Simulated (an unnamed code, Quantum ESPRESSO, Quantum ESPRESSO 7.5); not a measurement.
# STM maps of Mg(0001), 3 layers, 2×2 cell, C on a top site

What would a tunnelling microscope show on Mg(0001), 3 layers, 2×2 cell, C on a top site at either bias?

Calculated with Quantum ESPRESSO 7.5; plane-wave DFT, PBE, GBRV ultrasoft pseudopotentials (geometry and cross-check by the unnamed code with PAW datasets; geometry under PBE).

Report form: the programs' logs are mostly left out.

## (1) The structure

The cell holds 13 atoms: 12 Mg and 1 C. Its edges and angles: a = 6.420 Å, b = 6.420 Å, c = 22.213 Å, α = 90.0°, β = 90.0°, γ = 60.0°. It derives from Mg. Vacuum lies along c.

## (2) Relaxation with the unnamed code

The geometry comes first, from a plane-wave PAW code, so that the later runs on this slab share one structure.

File input.yaml:

```yaml
crystal:
  lattice:
    - [6.42, 0.0, 0.0]
    - [3.21, 5.5598830923, 0.0]
    - [0.0, 0.0, 22.21304]
  atoms:
    - { symbol: Mg, position: [0.0, 0.0, 0.3376395126] }
    - { symbol: Mg, position: [0.0, 0.5, 0.3376395126] }
    - { symbol: Mg, position: [0.5, 0.0, 0.3376395126] }
    - { symbol: Mg, position: [0.5, 0.5, 0.3376395126] }
    - { symbol: Mg, position: [0.3333333334, 0.3333333334, 0.4549813983] }
    - { symbol: Mg, position: [0.3333333334, 0.8333333333, 0.4549813983] }
    - { symbol: Mg, position: [0.8333333334, 0.3333333334, 0.4549813983] }
    - { symbol: Mg, position: [0.8333333334, 0.8333333333, 0.4549813983] }
    - { symbol: Mg, position: [0.0, 0.0, 0.572323284] }
    - { symbol: Mg, position: [0.0, 0.5, 0.572323284] }
    - { symbol: Mg, position: [0.5, 0.0, 0.572323284] }
    - { symbol: Mg, position: [0.5, 0.5, 0.572323284] }
    - { symbol: C, position: [0.0, 0.0, 0.6700136496] }
kpoints:
  mp_grid: { grid: [6, 6, 1] }
hamiltonian:
  xc: pbe
scf:
  occupations: { method: fermi_dirac, width: 0.05 }
  convergence: { dr2_threshold: 1.0e-08 }
relax:
  f_tol: 0.02
  constraints: [{ sites: [0, 1, 2, 3] }]
output:
  write_potential: true
  write_density: true
  volumetric_format: npy
```

The run is started by

```sh
$ dft run input.yaml --threads 4 --pin off --max-ram 8192MiB --backend cpu --events-out ev --progress --plain --runs-dir out
```

The job ended after 44 s (4 threads of Arm Neoverse V2, shared host; peak memory 1.5 GiB; 2.8 min of CPU time).

Relaxation path:

```tsv
step	energy less that of the first step (eV)	largest force component (eV/Å)
1	0.0000	0.9577
2	-0.2236	0.5665
3	-0.4256	0.2200
4	-0.5248	0.2649
5	-0.5850	0.1186
6	-0.5917	0.0900
7	-0.5990	0.0193
```

The atoms that moved most (Å):

```tsv
atom	dx	dy	dz	length
Mg11	0.000	-0.010	0.812	0.812
Mg12	0.009	0.005	0.812	0.812
Mg10	-0.009	0.005	0.812	0.812
Mg5	0.000	0.000	0.541	0.541
C13	0.000	0.000	-0.424	0.424
Mg9	0.000	0.000	-0.324	0.324
Mg8	-0.053	-0.031	0.002	0.061
Mg6	0.053	-0.031	0.002	0.061
```

The relaxation lowers the energy by 46 meV an atom. Held were the atoms numbered 1, 2, 3 and 4; the forces quoted are those on the free ones.

This step gave:

| Property | Result |
| --- | --- |
| free energy | -23328.5080 eV |
| energy at zero smearing | -23328.4805 eV |
| smearing term TS | 0.05491 eV |
| Fermi energy | -0.6171 eV |
| symmetry operations | 6 |

## (3) Ground state

The faces differ, yet the run goes without a dipole correction: the window maps sit close to the surface, but its vacuum levels are no clean work functions.

Level of this step: plane-wave DFT, PBE, GBRV ultrasoft pseudopotentials (Quantum ESPRESSO 7.5).

File scf.in:

```
&control
  prefix = 'scf'
  outdir = './out'
  pseudo_dir = './pseudo'
  calculation = 'scf'
  tprnfor = .true.
/
&system
  ibrav = 0
  nat = 13
  ntyp = 2
  ecutwfc = 40
  ecutrho = 200
  occupations = 'smearing'
  smearing = 'gaussian'
  degauss = 0.01
/
&electrons
  conv_thr = 1e-07
  mixing_beta = 0.4
  electron_maxstep = 120
  mixing_mode = 'local-TF'
/
ATOMIC_SPECIES
  Mg  24.3050  mg_pbe_v1.4.uspp.F.UPF
  C   12.0110  c_pbe_v1.2.uspp.F.UPF
CELL_PARAMETERS angstrom
  6.42000000000225 0.00000000000000 0.00000000000000
  3.21000000000113 5.55988309229805 0.00000000000000
  0.00000000000000 0.00000000000000 22.21304000000000
ATOMIC_POSITIONS crystal
  Mg  0.000000000000 -0.000000000000 0.337639512600
  Mg  0.000000000000 0.500000000000 0.337639512600
  Mg  0.500000000000 -0.000000000000 0.337639512600
  Mg  0.500000000000 0.500000000000 0.337639512600
  Mg  0.333333333333 0.333333333333 0.479343521971
  Mg  0.344390438236 0.827804780882 0.455054383013
  Mg  0.827804780882 0.344390438236 0.455054383013
  Mg  0.827804780882 0.827804780882 0.455054383013
  Mg  0.000000000000 -0.000000000000 0.557736505412
  Mg  -0.001848554606 0.500924277303 0.608881179429
  Mg  0.500924277303 -0.001848554606 0.608881179429
  Mg  0.500924277303 0.500924277303 0.608881179429
  C   0.000000000000 -0.000000000000 0.650905213455
K_POINTS automatic
  6 6 1 0 0 0
```

The run is started by

```sh
$ OMP_NUM_THREADS=1 mpirun -n 4 pw.x -nk 2 -in scf.in > scf.out
```

Read from the output:

```
free energy             : -20609.6675 eV
energy at zero smearing : -20609.6361 eV
Fermi energy            : -0.7025 eV
```

By routine:

```tsv
routine	calls
PWSCF	1
electrons	1
c_bands	15
cegterg	60
h_psi	311
fftw	25036
vloc_psi	311
sum_band	15
calbec	387
add_vuspsi	311
s_psi	311
h_psi:calbec	311
mix_rho	15
ffts	1753
```

## (4) Potential by pp.x

The electrostatic potential (plot_num = 11) is written and averaged over planes.

File pot.in:

```
&inputpp
  prefix = 'scf'
  outdir = './out'
  filplot = 'pot.dat'
  plot_num = 11
/
```

The run is started by

```sh
$ OMP_NUM_THREADS=1 mpirun -n 4 pp.x -in pot.in > pot.out
```

Hardware: 4 MPI ranks.

Numbers from this step:

```
slope of the potential above                                          : -0.07905 eV/Å
upper vacuum line continued to the top atoms, over the Fermi level    : 4.854 eV
slope of the potential below                                          : -0.07969 eV/Å
lower vacuum line continued to the bottom atoms, over the Fermi level : 3.644 eV
```

Electrostatic potential energy of an electron; zero at the Fermi level. Potential energy, planar mean against z:

z (Å), potential energy, planar mean (eV) and a bar from the least value:
```
      0.0        4.2 #############################
      0.5        4.2 #############################
      1.0        4.2 #############################
      1.5        4.1 #############################
      2.0        4.1 #############################
      2.5        4.0 #############################
      3.0        4.0 #############################
      3.5        4.0 #############################
      4.0        3.9 #############################
      4.5        3.8 ############################
      5.0        3.7 ############################
      5.5        3.4 ############################
      6.0        2.5 ##########################
      6.5        0.3 ######################
      7.0       -4.9 ############
      7.5      -10.8 
      8.0       -4.7 ############
      8.5        0.3 ######################
      9.0        1.0 #######################
      9.5       -2.0 #################
     10.0       -8.5 #####
     10.5       -7.5 #######
     11.0       -2.2 #################
     11.5        0.7 ######################
     12.0        0.0 #####################
     12.5       -2.1 #################
     13.0       -3.8 ##############
     13.5       -7.6 ######
     14.0       -3.9 #############
     14.5       -1.1 ###################
     15.0        2.5 ##########################
     15.5        4.1 #############################
     16.0        4.6 ##############################
     16.5        4.6 ##############################
     17.0        4.6 ##############################
     17.5        4.6 ##############################
     18.0        4.6 ##############################
     18.5        4.5 ##############################
     19.0        4.5 ##############################
     19.5        4.5 ##############################
     20.0        4.4 ##############################
     20.5        4.4 #############################
     21.0        4.3 #############################
     21.5        4.3 #############################
     22.0        4.3 #############################
```

The vacuum slopes by 79 meV/Å, alike on both sides: the field of the images of an uncorrected polar slab, so these levels are no clean work functions.

## (5) Non-self-consistent run on a denser mesh

An energy window needs more k-points and empty bands than the ground state, and tightly converged tails in the vacuum.

nscf.in is the input of step 3 with these lines changed:

```diff
@@ -1,7 +1,6 @@
 &control
-  prefix = 'scf'
+  prefix = 'nscf'
   outdir = './out'
   pseudo_dir = './pseudo'
-  calculation = 'scf'
-  tprnfor = .true.
+  calculation = 'nscf'
 /
@@ -16,5 +15,6 @@
   degauss = 0.01
+  nbnd = 75
 /
 &electrons
-  conv_thr = 1e-07
+  conv_thr = 1e-09
   mixing_beta = 0.4
@@ -22,2 +22,3 @@
   mixing_mode = 'local-TF'
+  diago_full_acc = .true.
 /
@@ -45,2 +46,2 @@
 K_POINTS automatic
-  6 6 1 0 0 0
+  12 12 1 0 0 0
```

The run is started by

```sh
$ cp -r out/scf.save out/nscf.save
$ cp out/scf.xml out/nscf.xml
$ OMP_NUM_THREADS=1 mpirun -n 4 pw.x -nk 1 -in nscf.in > nscf.out
```

This step gave:

- Fermi energy: -0.6979 eV

By routine:

```tsv
routine	calls
PWSCF	1
electrons	1
c_bands	1
cegterg	44
h_psi	807
vloc_psi	807
fftw	46368
add_vuspsi	807
h_psi:calbec	807
calbec	807
s_psi	807
cdiaghg	763
init_run	1
g_psi	744
```

## (6) States from -0.5 to 0 eV

plot_num = 10 sums |ψ|² between emin and emax. In the Tersoff-Hamann picture the current is taken as proportional to this sum, best at low bias; filled states show at negative sample bias.

File ildos0.in:

```
&inputpp
  prefix = 'nscf'
  outdir = './out'
  filplot = 'ildos0.dat'
  plot_num = 10
  emin = -1.1979
  emax = -0.6979
/
```

The run is started by

```sh
$ OMP_NUM_THREADS=1 mpirun -n 4 pp.x -in ildos0.in > ildos0.out
```

Hardware: 4 MPI ranks.

Read from the output:

* corrugation, -0.5 to 0 eV, current set at 2.5 Å: 1.096 Å
* corrugation, -0.5 to 0 eV, current set at 3.5 Å: 0.8934 Å
* decay constant κ of the states from -0.5 to 0 eV (the density falls as exp(−2κz)): 1.184 Å⁻¹

Window -0.5 to 0 eV. Table of planar mean of the window's density by height over the top atom:

```tsv
height over the top atom (Å)	planar mean of the window's density (e/Å³)
1.50	0.00268
1.70	0.00167
1.90	0.00104
2.10	6.5e-4
2.30	4.1e-4
2.50	2.6e-4
2.70	1.6e-4
2.90	1.0e-4
3.10	6.2e-5
3.30	3.9e-5
3.50	2.4e-5
3.70	1.5e-5
3.90	9.2e-6
4.10	5.8e-6
4.30	3.6e-6
4.50	2.3e-6
4.70	1.4e-6
4.90	8.6e-7
```

Density over a1 and a2. Window -0.5 to 0 eV about the Fermi level; constant height, 2.5 Å over the top atom.

Values in units of 1e-3 e/Å³, 12 rows by 16 columns, each cell a mean:
```
1.1 1.0 0.8 0.6 0.4 0.2 0.1 0.1 0.1 0.1 0.1 0.2 0.3 0.5 0.7 0.9
0.8 0.8 0.7 0.6 0.4 0.3 0.2 0.1 0.1 0.1 0.1 0.1 0.2 0.3 0.4 0.6
0.4 0.5 0.5 0.4 0.3 0.2 0.2 0.1 0.1 0.1 0.1 0.1 0.1 0.2 0.2 0.3
0.2 0.3 0.3 0.3 0.2 0.2 0.2 0.1 0.1 0.1 0.1 0.1 0.1 0.1 0.1 0.2
0.1 0.2 0.2 0.2 0.2 0.1 0.1 0.1 0.1 0.1 0.1 0.1 0.1 0.1 0.1 0.1
0.1 0.1 0.1 0.1 0.1 0.1 0.1 0.1 0.1 0.1 0.1 0.1 0.1 0.1 0.1 0.1
0.1 0.1 0.1 0.1 0.1 0.1 0.1 0.1 0.1 0.1 0.1 0.1 0.1 0.1 0.1 0.1
0.1 0.1 0.1 0.1 0.1 0.1 0.1 0.1 0.1 0.1 0.1 0.2 0.2 0.2 0.2 0.2
0.3 0.2 0.1 0.1 0.1 0.1 0.1 0.1 0.1 0.1 0.2 0.3 0.3 0.4 0.4 0.3
0.5 0.4 0.3 0.2 0.1 0.1 0.1 0.1 0.1 0.1 0.2 0.3 0.4 0.6 0.6 0.6
0.9 0.7 0.5 0.3 0.2 0.1 0.1 0.1 0.1 0.1 0.2 0.3 0.5 0.7 0.9 0.9
1.1 0.9 0.7 0.4 0.3 0.2 0.1 0.1 0.1 0.1 0.2 0.3 0.4 0.7 0.9 1.1
```
Columns: a1 from 0 to 0.967; rows upwards: a2 from 0 to 0.967.

Tip height over the top atom over a1 and a2. Window -0.5 to 0 eV about the Fermi level; constant current, set by the mean density at 2.5 Å.

Ten even steps from '0' (1.96 Å) to '9' (3.05 Å), each cell a mean:
```
999998776532110000112345678899
999998876543210000011234567889
899988876543211000001123456788
888888776543211000000112345667
677777766543211000000001234456
566666665443211000000000112344
444555554433211000000000001223
233344443322111000000000000112
112222222221110000000000000001
001111111111100000000000000000
000000111000000000000000000000
000000000000000000011111111100
100000000000000001111222222211
211100000000000011122333333332
332110000000000011223444555444
543321100000000011234455666655
665432210000000012234566677777
776654321100000012234567788888
887765432110000011234567888898
998876543211000011234567889999
999887654321100001234567789999
999988765432100000123456788999
```
Columns: a1 from 0 to 0.967; rows upwards: a2 from 0 to 0.967.

Density over a1 and a2. Window -0.5 to 0 eV about the Fermi level; constant height, 3.5 Å over the top atom.

Ten even steps from '0' (0.82 × 1e-5 e/Å³) to '9' (7.44 × 1e-5 e/Å³), each cell a mean:
```
999887544221100000011123457889
899887644321110000001122345678
888887654322110000000112234567
667766544322110000000011123445
455555444322110000000000112234
344444443222111000000000111122
222333322221110000000000001111
112222222111110000000000000011
011111111111000000000000000000
000010101110000000000000000000
000000000000000000000000000000
000000000000000000000010100000
000000000000000000011111111111
111000000000000001111112222111
211100000000000001112222232222
322110000000000011122233444433
443221100000000001122344445554
554322111000000011122344566666
765443211100000001122345677888
887654322110000001122345678888
998765432111000000112244578899
999876443211000000112234568899
```
Columns: a1 from 0 to 0.967; rows upwards: a2 from 0 to 0.967.

Tip height over the top atom over a1 and a2. Window -0.5 to 0 eV about the Fermi level; constant current, set by the mean density at 3.5 Å.

Ten even steps from '_' (3.05 Å) to '@' (3.93 Å), each cell a mean:
```
@@@@@@@@@@%%%%##**++==----............::--==++**####%%%%@@@@
@@@@@@@@@@%%%%##**++====--::............::--==++**####%%%%@@
%%@@@@@@%%%%%%##****++==--::....__........::--==++****##%%%%
%%%%%%%%%%%%####****++==----::....______....::--==++++**####
##############****++++====::::....________....::--====++****
++**************++++====----::....____________..::----====++
++==++++++++++++++++====--::......______________....::----==
--====================----::......________________......::--
::::--------==--------::::......______________________......
......::::::::::::::::..............________________..__....
__............................__............................
..........__............__................::::::::::::......
::........____________________......::::--------------::::::
--::::......________________......::::----============--==--
====--::::....______________......::--========++++++++++++==
++====----::....____________....::----====++++************++
****++++==----::....________....::----==++++****############
####****++====--::....______....::--====++****####%%%%%%%%%%
%%%%####**++====--::....__........--====++****##%%%%%%%%@@%%
@@@@%%%%##****++==--::............::--==++++**##%%%%@@@@@@@@
@@@@@@%%%%##****++==--::..........::--====++**##%%%%@@@@@@@@
@@@@@@@@%%%%##**++++==--::....__....::--==++++**##%%%%@@@@@@
```
Columns: a1 from 0 to 0.967; rows upwards: a2 from 0 to 0.967.

Density of the states in the window in the ca plane at fractional y = 0.998, with atoms of Mg and C within 0.2 Å of it.

Ten steps, logarithmic in the rise over the least value, from '0' (0.00 Å⁻³) to '9' (0.54 Å⁻³), each cell a mean:
```
11102111111222221242578899742100000000000000
11111111111122221013456677532100000000000000
11111111111122221112344444321000000000000000
11222211111112221111223332211000000000000000
11222212221112221111122221100000000000000000
12221112222222221111111111100000000000000000
12211112222222222111001111000000000000000000
22213112222222222211130111000000000000000000
22125212222222222211241111000000000000000000
12211012222222222211000111000000000000000000
12221112222222222111111111000000000000000000
12222112222122221111112211100000000000000000
11222211111112221111222222110000000000000000
11122111111122221112333343321000000000000000
11111111111122221112455566432100000000000000
11101011111122221022567788642100000000000000
01014201111122221463579999753100000000000000
```
Columns run along c (16.0 Å, from fractional 0.27 to 0.99 of the cell), rows up along a (6.4 Å). Atoms in or near the plane, at fractional coordinates: Mg at (0.34, 0.00), Mg at (0.34, 0.50), Mg at (0.56, 0.00), Mg at (0.61, 0.50), C at (0.65, 0.00).

Shared out to the nearest atoms, the density of the states in the window has 71 % on Mg; its largest share on one atom is 29 % (C13), and it takes 10 of the 13 atoms to pass 80 %.

[end of part 1 of 2]

[Logs are printed without paths, hosts, clocks, repeated set-up lines and the standing remarks that a program may print on its own settings, such as how far it seeks lower states.]

[Hosts, paths, dates, database ids (printed as entryN), source tags and the programs' standing remarks are cut or masked in the printed files.]

[Maps of the electrostatic potential energy from the unnamed code leave out the sawtooth potential of an applied field or a dipole correction, so their vacuum need not be flat; planar profiles and work functions include it.]
